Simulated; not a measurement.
Records of electronic-structure calculations.

```json
{"subject": "Simulated STM of Co(0001)-(2x2)-H, hcp site", "lattice_ang": [[5.02, 0.0, 0.0], [2.51, 4.3474, 0.0], [0.0, 0.0, 23.7876]], "atoms": [["Co", 0.3333, 0.3333, 0.3573], ["Co", 0.3333, 0.8333, 0.3573], ["Co", 0.8333, 0.3333, 0.3573], ["Co", 0.8333, 0.8333, 0.3573], ["Co", 0.0, 0.0, 0.4429], ["Co", 0.0, 0.5, 0.4429], ["Co", 0.5, 0.0, 0.4429], ["Co", 0.5, 0.5, 0.4429], ["Co", 0.3333, 0.3333, 0.5286], ["Co", 0.3337, 0.8331, 0.5289], ["Co", 0.8331, 0.3337, 0.5289], ["Co", 0.8331, 0.8331, 0.5289], ["Co", 0.0, 0.0, 0.6102], ["Co", 0.997, 0.5015, 0.6113], ["Co", 0.5015, 0.997, 0.6113], ["Co", 0.5015, 0.5015, 0.6113], ["H", 0.3333, 0.3333, 0.6512]], "method": "plane-wave DFT, PBE, built-in PAW; Tersoff-Hamann images (and 1 further level or step)", "program": "unnamed code", "settings_of_one_run": "cutoff 600 eV, 18×18×1 k-mesh, Fermi-Dirac occupations, smearing width 0.05 eV, collinear spin, surface Co(0001)-(2x2)-H, hcp site, biases (-0.1, -0.5, -1, 0.1, 0.5, 1) V, heights (2.5, 4) Å, PAW set soft 2, starting moments on Co, summing to 27.2 μB", "cost": "4 runs, 50 min in all on 4 threads of Arm Neoverse V1, shared host (the runs of this entry)", "notes": "The run is spin-polarised, with a total moment of 27.10 μB a cell (absolute 29.84). The program’s warnings: moment headroom below auto and xc potential rough in thin density. Windows of 0.1 eV or less hold few states of the mesh, so their images are sensitive to sampling. The in-plane cell was held at the value typed in, not relaxed.", "results": {"work_function": "4.91 eV", "filled_states_sample_bias_minus_0p1_v_setpoint_the_mean_density_at_2p5_a": "corrugation 0.15 Å, highest over H", "filled_states_sample_bias_minus_0p1_v_setpoint_the_mean_density_at_4_a": "corrugation 0.054 Å, highest over H", "filled_states_sample_bias_minus_0p5_v_setpoint_the_mean_density_at_2p5_a": "corrugation 0.071 Å, highest 1.4 Å off the nearest upper atom (Co)", "filled_states_sample_bias_minus_0p5_v_setpoint_the_mean_density_at_4_a": "corrugation 0.041 Å, highest 1.4 Å off the nearest upper atom (Co)", "filled_states_sample_bias_minus_1_v_setpoint_the_mean_density_at_2p5_a": "corrugation 0.078 Å, highest 1.4 Å off the nearest upper atom (Co)", "filled_states_sample_bias_minus_1_v_setpoint_the_mean_density_at_4_a": "corrugation 0.044 Å, highest 1.4 Å off the nearest upper atom (Co)", "empty_states_sample_bias_plus_0p1_v_setpoint_the_mean_density_at_2p5_a": "corrugation 0.19 Å, highest over H", "empty_states_sample_bias_plus_0p1_v_setpoint_the_mean_density_at_4_a": "corrugation 0.094 Å, highest over H", "empty_states_sample_bias_plus_0p5_v_setpoint_the_mean_density_at_2p5_a": "corrugation 0.073 Å, highest over H", "empty_states_sample_bias_plus_0p5_v_setpoint_the_mean_density_at_4_a": "corrugation 0.054 Å, highest 1.4 Å off the nearest upper atom (Co)", "empty_states_sample_bias_plus_1_v_setpoint_the_mean_density_at_2p5_a": "corrugation 0.065 Å, highest 1.4 Å off the nearest upper atom (Co)", "empty_states_sample_bias_plus_1_v_setpoint_the_mean_density_at_4_a": "corrugation 0.054 Å, highest 1.4 Å off the nearest upper atom (Co)"}}
```

[Logs are printed without paths, hosts, clocks, repeated set-up lines and the standing remarks that a program may print on its own settings, such as how far it seeks lower states.]

[Hosts, paths, dates, database ids (printed as entryN), source tags and the programs' standing remarks are cut or masked in the printed files.]
